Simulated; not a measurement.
# Amorphous B2O3: valence band and core levels, part 2 of 3

Aim: make a small model of amorphous B2O3 and see how disorder spreads its core levels and valence spectrum.

DFT, PBE, plane-wave PAW, default files, scalar-relativistic.

So far. Step 5 (Dynamics at 300 K): Beyond half the shortest lattice vector, 4.0 Å, g(r) counts periodic images.

## (6) Relaxing the atoms

The quenched cell is relaxed to a local minimum.

input.yaml

```yaml
crystal:
  lattice:
    - [7.936535026, 0.0, 0.0]
    - [0.0, 7.936535026, 0.0]
    - [0.0, 0.0, 7.936535026]
  atoms:
    - { symbol: B, position: [0.4983808286, 0.3687779729, 0.4179452244] }
    - { symbol: B, position: [0.1835167465, 1.0835052594, 0.3087540766] }
    - { symbol: B, position: [0.7153009036, 0.2206224482, 0.5919082007] }
    - { symbol: B, position: [-0.0422983249, -0.1643747973, 0.8340774584] }
    - { symbol: B, position: [0.6681118207, 0.0252174405, 0.0963360348] }
    - { symbol: B, position: [-0.0018617068, 0.2165101028, 0.2541144978] }
    - { symbol: B, position: [0.5986399708, 0.5118211794, 0.1737153702] }
    - { symbol: B, position: [0.8223724681, 0.300494679, 0.1863961125] }
[... 28 atom lines left out ...]
    - { symbol: O, position: [0.3363328957, 0.0093349095, 0.3877182887] }
    - { symbol: O, position: [0.1593254709, 0.7904634176, -0.2016246642] }
    - { symbol: O, position: [0.7025432808, 0.1857127073, 0.0923473655] }
    - { symbol: O, position: [-0.0960778943, 0.8071764956, 0.6742860865] }
kpoints:
  mp_grid: { grid: [2, 2, 2] }
scf:
  occupations: { method: fermi_dirac, width: 0.03 }
  n_extra_bands: 28
hamiltonian:
  xc: pbe
  pseudopotentials: { kind: paw }
output:
  forces: true
relax:
  f_tol: 0.05
  max_steps: 60
```

Command:

```bash
dft run input.yaml --threads 8 --pin off --max-ram 40960MiB --backend cuda --events-out ev --progress --plain --runs-dir out
```

Wall time 15 s (1 × NVIDIA GB200 with 8 threads of Arm Neoverse V2, shared host); peak memory 1.1 GiB; 48 s of CPU time.

The steps of the relaxation:

| step | energy less that of the first step (eV) | largest force component (eV/Å) |
| --- | --- | --- |
| 1 | 0.0000 | 4.3984 |
| 3 | -3.8069 | 1.8337 |
| 5 | -4.4269 | 0.6453 |
| 7 | -4.7371 | 0.4521 |
| 9 | -4.8564 | 0.8187 |
| 11 | -5.1273 | 0.5852 |
| 13 | -5.5567 | 0.9875 |
| 15 | -5.8170 | 0.6404 |
| 17 | -6.0588 | 1.1769 |
| 19 | -6.2673 | 0.3567 |
| 21 | -6.3719 | 0.4942 |
| 23 | -6.5024 | 1.4074 |
| 25 | -6.6361 | 0.3254 |
| 27 | -6.6724 | 0.1347 |
| 29 | -6.6860 | 0.0613 |
| 31 | -6.6892 | 0.0527 |
| 32 | -6.6897 | 0.0331 |

The atoms that moved most (Å):

| atom | dx | dy | dz | length |
| --- | --- | --- | --- | --- |
| O26 | -0.768 | -1.305 | 2.291 | 2.746 |
| O36 | -1.379 | -0.552 | 1.342 | 2.002 |
| O25 | -0.559 | -1.449 | -1.021 | 1.858 |
| B6 | -1.005 | -1.122 | 0.090 | 1.509 |
| O27 | 1.345 | 0.322 | -0.534 | 1.483 |
| B8 | -0.942 | -1.092 | -0.154 | 1.450 |
| B11 | -0.694 | -0.137 | 1.249 | 1.436 |
| O19 | 0.636 | 1.212 | -0.365 | 1.417 |

This step gave:

```
free energy       : -16129.8316 eV
Fermi energy      : 2.745 eV
gap by band count : 2.967 eV
```

The relaxation ends 167 meV an atom lower, with a largest force component of 0.033 eV/Å.

## (7) Valence states

The base run gives the projected DOS, from which the spectra are built.

input.yaml

```yaml
crystal:
  lattice:
    - [7.936535026, 0.0, 0.0]
    - [0.0, 7.936535026, 0.0]
    - [0.0, 0.0, 7.936535026]
  atoms:
    - { symbol: B, position: [0.5128072198, 0.4686430465, 0.4866003007] }
    - { symbol: B, position: [0.0744414934, 1.0058496727, 0.3326812933] }
    - { symbol: B, position: [0.7466952521, 0.3250904132, 0.6400660761] }
    - { symbol: B, position: [0.0735622859, -0.0972224655, 0.7945589265] }
    - { symbol: B, position: [0.5543192582, -0.0846421618, 0.0662196849] }
    - { symbol: B, position: [-0.1285440985, 0.0751050592, 0.2654419364] }
    - { symbol: B, position: [0.53524073, 0.4261150483, 0.1796298767] }
    - { symbol: B, position: [0.703699023, 0.1628573146, 0.1670478817] }
[... 28 atom lines left out ...]
    - { symbol: O, position: [0.2454836116, -0.0334665871, 0.3320562775] }
    - { symbol: O, position: [0.2536609371, 0.9234917728, -0.2581095393] }
    - { symbol: O, position: [0.589719694, 0.077199897, 0.0662894039] }
    - { symbol: O, position: [-0.0240953291, 0.8735782482, 0.6384637613] }
kpoints:
  mp_grid: { grid: [2, 2, 2] }
scf:
  occupations: { method: fermi_dirac, width: 0.03 }
  n_extra_bands: 28
hamiltonian:
  xc: pbe
  pseudopotentials: { kind: paw }
output:
  forces: true
  stress: true
  efg: { contact_densities: true }
  dos:
    projected:
      site_lists:
        B: [0, 1, 2, 3, 4, 5, 6, 7, 8, 9, 10, 11, 12, 13, 14, 15]
        O: [16, 17, 18, 19, 20, 21, 22, 23, 24, 25, 26, 27, 28, 29, 30, 31, 32, 33, 34, 35, 36, 37, 38, 39]
    de: 0.05
    e_range: [-30, 12]
    method: { smearing: { sigma: 0.15, scheme: gaussian } }
```

Run time: 3.1 s. Hardware: 1 × NVIDIA GB200 with 8 threads; peak memory 1.4 GiB; 11 s of CPU time.

A gap read on the k-mesh alone can miss the band edges.

Numbers from this step:

- pressure: 2.311 GPa
- gap on the k-mesh: 2.967 eV
- zero of energy: valence-band maximum
- share of occupied states in no projected shell: 0.0084 of the occupied states in the window

The DOS has structure finer than the step of the table below, so its rows give means over 1 eV, whole bins alone (the curve runs from -26.2 to 8.82 eV). Peaks (eV: height): total -20.0: 23.6, -2.6: 24.9, -1.7: 26.7, 6.8: 19.5; O 2p -7.7: 12.8, -6.5: 10.1, -2.6: 22.2, -1.7: 23.3; B 2p 4.2: 5.84, 6.2: 9.62, 6.8: 11.1, 7.5: 7.50; B 2s -21.4: 2.38, -20.8: 2.19, -20.0: 2.16, -9.6: 1.75; O 2s -20.9: 10.00, -20.0: 15.8, -18.5: 10.00, -18.0: 9.61.

DOS against E, zero at the valence-band maximum; means over each step; values in states/eV/cell:

| E (eV) | total | O 2p | B 2p | B 2s | O 2s |
| --- | --- | --- | --- | --- | --- |
| -25 | 0.0185 | 0.00221 | 0.00146 | 7.7e-4 | 0.0140 |
| -24 | 1.98 | 0.236 | 0.156 | 0.0819 | 1.50 |
| -23 | 1.97 | 0.108 | 0.304 | 0.370 | 1.18 |
| -22 | 0.425 | 0.0264 | 0.0633 | 0.0807 | 0.252 |
| -21 | 9.59 | 0.453 | 1.49 | 1.53 | 6.05 |
| -20 | 13.5 | 0.556 | 2.51 | 1.33 | 8.99 |
| -19 | 10.4 | 0.212 | 2.60 | 0.367 | 7.13 |
| -18 | 8.13 | 0.216 | 1.91 | 0.318 | 5.62 |
| -17 | 2.7e-4 | 0 | 5.2e-5 | 2.0e-5 | 1.8e-4 |
| -16 | 1.88 | 0.304 | 0.160 | 0.0644 | 1.34 |
| -15 | 0.122 | 0.0197 | 0.0104 | 0.00417 | 0.0869 |
| -14 | 0 | 0 | 0 | 0 | 0 |
| -13 | 0 | 0 | 0 | 0 | 0 |
| -12 | 0 | 0 | 0 | 0 | 0 |
| -11 | 0.0962 | 0.0651 | 0.0111 | 0.0134 | 0.00567 |
| -10 | 6.46 | 4.52 | 0.616 | 1.05 | 0.213 |
| -9 | 8.17 | 5.89 | 0.976 | 1.06 | 0.149 |
| -8 | 13.4 | 9.46 | 2.48 | 0.929 | 0.359 |
| -7 | 10.8 | 7.40 | 2.46 | 0.586 | 0.251 |
| -6 | 12.5 | 8.16 | 2.93 | 0.461 | 0.796 |
| -5 | 15.4 | 11.2 | 3.06 | 0.276 | 0.713 |
| -4 | 17.8 | 14.1 | 2.47 | 0.217 | 0.843 |
| -3 | 20.0 | 17.5 | 1.50 | 0.153 | 0.696 |
| -2 | 23.2 | 20.6 | 1.55 | 0.319 | 0.474 |
| -1 | 13.1 | 12.3 | 0.487 | 0.0759 | 0.184 |
| 0 | 2.87 | 1.89 | 0.598 | 0.308 | 0.0230 |
| 1 | 2.9e-5 | 0 | 0 | 4.3e-6 | 0 |
| 2 | 0 | 0 | 0 | 0 | 0 |
| 3 | 3.88 | 1.90 | 1.62 | 0.0191 | 0.277 |
| 4 | 4.06 | 1.90 | 1.88 | 0.0407 | 0.151 |
| 5 | 3.22 | 0.485 | 2.21 | 0.247 | 0.117 |
| 6 | 11.3 | 2.02 | 6.83 | 0.984 | 0.561 |
| 7 | 13.9 | 3.08 | 7.75 | 1.09 | 0.651 |
| 8 | 11.0 | 1.51 | 5.10 | 1.48 | 0.855 |

Sums over each group's atoms; a table of it gives point samples, which can step over narrow peaks. Table of DOS of the group by E, zero at the valence-band maximum; values in states/eV:

| E (eV) | O: O 2p | B: B 2p | B: B 2s | O: O 2s |
| --- | --- | --- | --- | --- |
| -26 | 0 | 0 | 0 | 0 |
| -24 | 0.246 | 0.162 | 0.0854 | 1.56 |
| -22 | 0 | 0 | 9.1e-6 | 2.7e-5 |
| -20 | 0.961 | 3.61 | 1.95 | 13.5 |
| -18 | 0.346 | 2.44 | 0.612 | 7.70 |
| -16 | 0.103 | 0.0545 | 0.0219 | 0.456 |
| -14 | 0 | 0 | 0 | 0 |
| -12 | 0 | 0 | 0 | 0 |
| -10 | 4.00 | 0.492 | 1.06 | 0.170 |
| -8 | 8.85 | 2.37 | 0.932 | 0.321 |
| -6 | 7.39 | 3.03 | 0.479 | 0.907 |
| -4 | 13.7 | 2.64 | 0.182 | 0.731 |
| -2 | 19.6 | 1.51 | 0.324 | 0.433 |
| 0 | 2.57 | 1.34 | 0.718 | 0.0339 |
| 2 | 0 | 0 | 0 | 0 |
| 4 | 1.79 | 2.58 | 0.0412 | 0.135 |
| 6 | 1.84 | 6.08 | 1.16 | 0.664 |
| 8 | 1.23 | 4.32 | 1.59 | 0.910 |

Simulated valence spectra by photon energy, shown to 13 eV, since a deeper line would dwarf them at some energies; the 100 % can be that line's tail at the edge; this run's widths, added to any smearing of the DOS itself: Gaussian 0.1 eV, Lorentzian 0.1 eV plus 0.03 an eV of depth. Intensity against binding energy, zero at the valence-band maximum; values in % of the maximum within 13 eV:

| binding energy (eV) | 21.2 eV | 60 eV | 600 eV | 1486.7 eV | 5414.7 eV |
| --- | --- | --- | --- | --- | --- |
| -1.0 | 1.16 | 1.15 | 1.52 | 1.76 | 1.78 |
| -0.5 | 2.06 | 1.97 | 2.40 | 2.61 | 2.46 |
| 0.0 | 19.8 | 16.4 | 18.8 | 19.0 | 15.6 |
| 0.5 | 24.1 | 24.4 | 23.1 | 19.0 | 12.5 |
| 1.0 | 53.6 | 54.9 | 52.7 | 44.4 | 30.5 |
| 1.5 | 95.5 | 96.5 | 93.1 | 79.3 | 55.2 |
| 2.0 | 89.4 | 89.7 | 90.1 | 80.7 | 60.9 |
| 2.5 | 91.5 | 92.3 | 96.4 | 90.6 | 73.8 |
| 3.0 | 80.7 | 81.2 | 91.3 | 92.9 | 83.3 |
| 3.5 | 69.0 | 68.7 | 85.3 | 94.6 | 92.9 |
| 4.0 | 68.0 | 65.2 | 79.5 | 87.4 | 85.0 |
| 4.5 | 63.5 | 60.4 | 78.3 | 90.1 | 91.6 |
| 5.0 | 60.8 | 55.6 | 70.6 | 80.3 | 80.5 |
| 5.5 | 50.7 | 45.0 | 57.4 | 65.6 | 65.9 |
| 6.0 | 44.6 | 39.8 | 61.5 | 79.3 | 87.8 |
| 6.5 | 48.4 | 43.5 | 57.8 | 67.4 | 68.2 |
| 7.0 | 36.7 | 32.4 | 38.0 | 40.2 | 36.8 |
| 7.5 | 54.2 | 48.3 | 55.7 | 58.1 | 52.8 |
| 8.0 | 46.4 | 42.2 | 50.3 | 53.4 | 48.8 |
| 8.5 | 36.9 | 34.4 | 41.8 | 44.3 | 39.9 |
| 9.0 | 30.2 | 28.6 | 34.8 | 36.7 | 32.5 |
| 9.5 | 27.7 | 26.7 | 33.9 | 36.7 | 33.3 |
| 10.0 | 20.9 | 20.4 | 28.8 | 33.8 | 33.3 |
| 10.5 | 10.6 | 10.4 | 16.8 | 21.5 | 23.2 |
| 11.0 | 2.95 | 2.98 | 5.76 | 8.07 | 9.33 |
| 11.5 | - | 1.69 | 4.16 | 6.36 | 7.82 |
| 12.0 | - | 1.22 | 3.83 | 6.25 | 7.97 |
| 12.5 | - | 1.00 | 3.94 | 6.71 | 8.76 |

Maxima picked by a test of local sharpness, so broad peaks and shoulders can be missing; peaks within 0.45 eV of a curve's cut are left out. Valence peaks, by row, the first 40 of 66 rows:

| photon energy (eV) | binding energy (eV) | height (% of the maximum within 13 eV) | main shell | its share (%) |
| --- | --- | --- | --- | --- |
| 21.2 | 7.655 | 56.95 | O 2p | 78.76 |
| 21.2 | 6.455 | 48.89 | O 2p | 77.65 |
| 21.2 | 4.805 | 63.3 | O 2p | 82.7 |
| 21.2 | 4.205 | 68.25 | O 2p | 85.56 |
| 21.2 | 3.705 | 70.33 | O 2p | 88.93 |
| 21.2 | 2.605 | 92.7 | O 2p | 93.87 |
| 21.2 | 2.205 | 89.83 | O 2p | 94.12 |
| 21.2 | 1.705 | 100 | O 2p | 92.95 |
| 21.2 | 0.5552 | 25.18 | O 2p | 95.19 |
| 21.2 | 0.005165 | 20.85 | O 2p | 68.21 |
| 60 | 24.21 | 4.605 | O 2s | 73.34 |
| 60 | 22.76 | 5.245 | O 2s | 70.16 |
| 60 | 19.96 | 26.05 | O 2s | 77.71 |
| 60 | 18.71 | 20.6 | O 2s | 83.51 |
| 60 | 15.71 | 6.259 | O 2s | 67.19 |
| 60 | 9.505 | 26.81 | O 2p | 89.12 |
| 60 | 7.655 | 51.14 | O 2p | 91.4 |
| 60 | 6.405 | 44.22 | O 2p | 89.54 |
| 60 | 3.655 | 69.42 | O 2p | 94.22 |
| 60 | 2.605 | 93.59 | O 2p | 96.88 |
| 60 | 2.205 | 90.64 | O 2p | 97.2 |
| 60 | 1.705 | 100 | O 2p | 96.85 |
| 60 | 0.5552 | 25.52 | O 2p | 97.87 |
| 60 | 0.05517 | 17.3 | O 2p | 86.2 |
| 600 | 24.21 | 50.24 | O 2s | 96.89 |
| 600 | 22.76 | 56.3 | O 2s | 94.19 |
| 600 | 19.96 | 302.1 | O 2s | 96.58 |
| 600 | 18.66 | 252.1 | O 2s | 98.4 |
| 600 | 15.71 | 62.73 | O 2s | 96.61 |
| 600 | 10.11 | 29.08 | O 2p | 48.33 |
| 600 | 9.555 | 34.12 | O 2p | 56.92 |
| 600 | 7.705 | 60.47 | O 2p | 62.69 |
| 600 | 6.255 | 67.4 | O 2s | 48.39 |
| 600 | 4.305 | 80.48 | O 2p | 61.06 |
| 600 | 3.655 | 88.37 | O 2p | 60.28 |
| 600 | 3.005 | 91.71 | O 2p | 69.53 |
| 600 | 2.605 | 99.05 | O 2p | 74.56 |
| 600 | 1.705 | 100 | O 2p | 78.88 |
| 1487 | 24.21 | 94.83 | O 2s | 98.24 |
| 1487 | 22.76 | 105.9 | O 2s | 95.86 |

The intensity has structure finer than the step of the table below, so its rows give means over 1 eV, whole bins alone (the curve runs from -26.2 to 1.42 eV). Peaks (eV: height): B K -18.7: 75.5, -7.6: 97.0, -5.0: 99.8, -1.8: 55.6; B K, E along x -7.6: 119, -5.9: 115, -1.8: 83.8, 0.0: 85.3; B K, E along y -18.5: 105, -6.0: 97.6, 0.0: 35.2; B K, E along z -19.6: 63.4, -7.6: 102, -5.0: 128, -4.2: 116; O K -7.7: 48.0, -1.7: 99.9.

Shapes are the site's partial DOS without matrix elements, which overweights lines from ligand s bands. Intensity against emission energy less the core level's binding energy, zero at the valence-band maximum; means over each step; 7 of 8 lines; values in % of the unpolarised maximum:

| emission energy less the core level's binding energy (eV) | B K | B K, E along x | B K, E along y | B K, E along z | O K | O K, E along x | O K, E along y |
| --- | --- | --- | --- | --- | --- | --- | --- |
| -25 | 2.42 | 3.15 | 2.59 | 1.54 | 0.376 | 0.136 | 0.446 |
| -24 | 5.16 | 6.69 | 5.65 | 3.15 | 0.757 | 0.219 | 0.886 |
| -23 | 8.95 | 5.65 | 16.0 | 5.22 | 0.604 | 0.334 | 0.522 |
| -22 | 14.0 | 14.4 | 20.0 | 7.43 | 0.797 | 0.513 | 1.01 |
| -21 | 39.9 | 39.3 | 55.9 | 24.4 | 1.75 | 1.29 | 2.30 |
| -20 | 65.8 | 60.7 | 80.0 | 56.7 | 2.14 | 1.83 | 2.73 |
| -19 | 71.8 | 74.9 | 88.1 | 52.3 | 1.37 | 1.47 | 1.55 |
| -18 | 51.2 | 46.8 | 75.9 | 30.8 | 1.08 | 1.04 | 1.48 |
| -17 | 9.64 | 9.05 | 13.6 | 6.24 | 0.524 | 0.481 | 0.670 |
| -16 | 6.39 | 9.52 | 4.91 | 4.74 | 1.18 | 1.00 | 1.44 |
| -15 | 3.35 | 4.77 | 2.73 | 2.55 | 0.791 | 0.687 | 0.957 |
| -14 | 1.67 | 1.84 | 1.85 | 1.32 | 0.548 | 0.490 | 0.655 |
| -13 | 1.45 | 1.53 | 1.58 | 1.24 | 0.718 | 0.627 | 0.869 |
| -12 | 1.68 | 1.73 | 1.73 | 1.59 | 1.20 | 0.983 | 1.48 |
| -11 | 4.17 | 3.55 | 3.86 | 5.09 | 3.98 | 2.69 | 4.66 |
| -10 | 18.2 | 17.1 | 17.7 | 19.6 | 18.8 | 11.3 | 26.4 |
| -9 | 32.2 | 37.2 | 27.4 | 31.9 | 28.0 | 24.9 | 38.8 |
| -8 | 71.3 | 86.2 | 56.5 | 71.0 | 40.9 | 39.9 | 53.4 |
| -7 | 77.4 | 85.7 | 75.0 | 71.6 | 37.4 | 36.3 | 48.8 |
| -6 | 88.6 | 105 | 92.4 | 68.3 | 39.6 | 46.4 | 44.6 |
| -5 | 93.7 | 86.8 | 80.8 | 113 | 52.9 | 63.4 | 41.5 |
| -4 | 75.7 | 57.8 | 68.7 | 100 | 65.7 | 74.2 | 46.9 |
| -3 | 48.9 | 40.8 | 41.4 | 64.5 | 81.6 | 85.1 | 68.1 |
| -2 | 48.0 | 57.9 | 36.4 | 49.6 | 95.3 | 83.2 | 89.7 |
| -1 | 18.0 | 24.2 | 10.9 | 18.8 | 58.5 | 66.9 | 44.5 |
| 0 | 19.2 | 37.8 | 16.2 | 3.60 | 12.0 | 19.2 | 9.83 |

Recipe: projected DOS times atomic cross section and asymmetry factor (linear light, 0° from the polarisation), occupied states only, Fermi edge at 300 K, a Lorentzian width of 0.1 eV growing by 0.03 eV per eV of binding energy, and a resolution of 0.1 eV. Curves are cut 10 eV under the photon energy, above any shell that the free atom's threshold puts out of reach, or at the lower edge of the window: 11.2 eV at 21.2 eV, 26.2 eV at 60 eV, 26.2 eV at 600 eV, 26.2 eV at 1486.7 eV and 26.2 eV at 5414.7 eV. Matrix elements of the solid and inelastic losses aren't modelled, nor non-dipole terms, which matter above 3 keV.

How the area divides among the shells (%):

| shell | 21.2 eV | 60 eV | 600 eV | 1486.7 eV | 5414.7 eV |
| --- | --- | --- | --- | --- | --- |
| B 2s | 2.0 | 2.6 | 3.7 | 3.4 | 2.8 |
| B 2p | 11.7 | 2.8 | 0.2 | 0.1 | 0.0 |
| O 2s | 0.0 | 14.2 | 72.8 | 87.2 | 95.0 |
| O 2p | 86.2 | 80.4 | 23.2 | 9.3 | 2.1 |

Cross sections used, in Mb an electron:

| shell | 21.2 eV | 60 eV | 600 eV | 1486.7 eV | 5414.7 eV |
| --- | --- | --- | --- | --- | --- |
| B 2s | 0.80 | 0.29 | 0.0018 | 1.4e-4 | 2.8e-6 |
| B 2p | 1.6 | 0.12 | 7.6e-5 | 2.4e-6 | 1.4e-8 |
| O 2s | - | 0.41 | 0.0091 | 9.4e-4 | 2.4e-5 |
| O 2p | 2.7 | 0.89 | 0.0014 | 6.3e-5 | 4.6e-7 |

The largest force component on a free atom is 0.033 eV/Å, a little over the usual target of 0.03 eV/Å.

(Part 2 of 3 ends here.)

[Logs are printed without paths, hosts, clocks, repeated set-up lines and the standing remarks that a program may print on its own settings, such as how far it seeks lower states.]

[Hosts, paths, dates, database ids (printed as entryN), source tags and the programs' standing remarks are cut or masked in the printed files.]

[Maps of the electrostatic potential energy from the program leave out the sawtooth potential of an applied field or a dipole correction, so their vacuum need not be flat; work functions include it.]
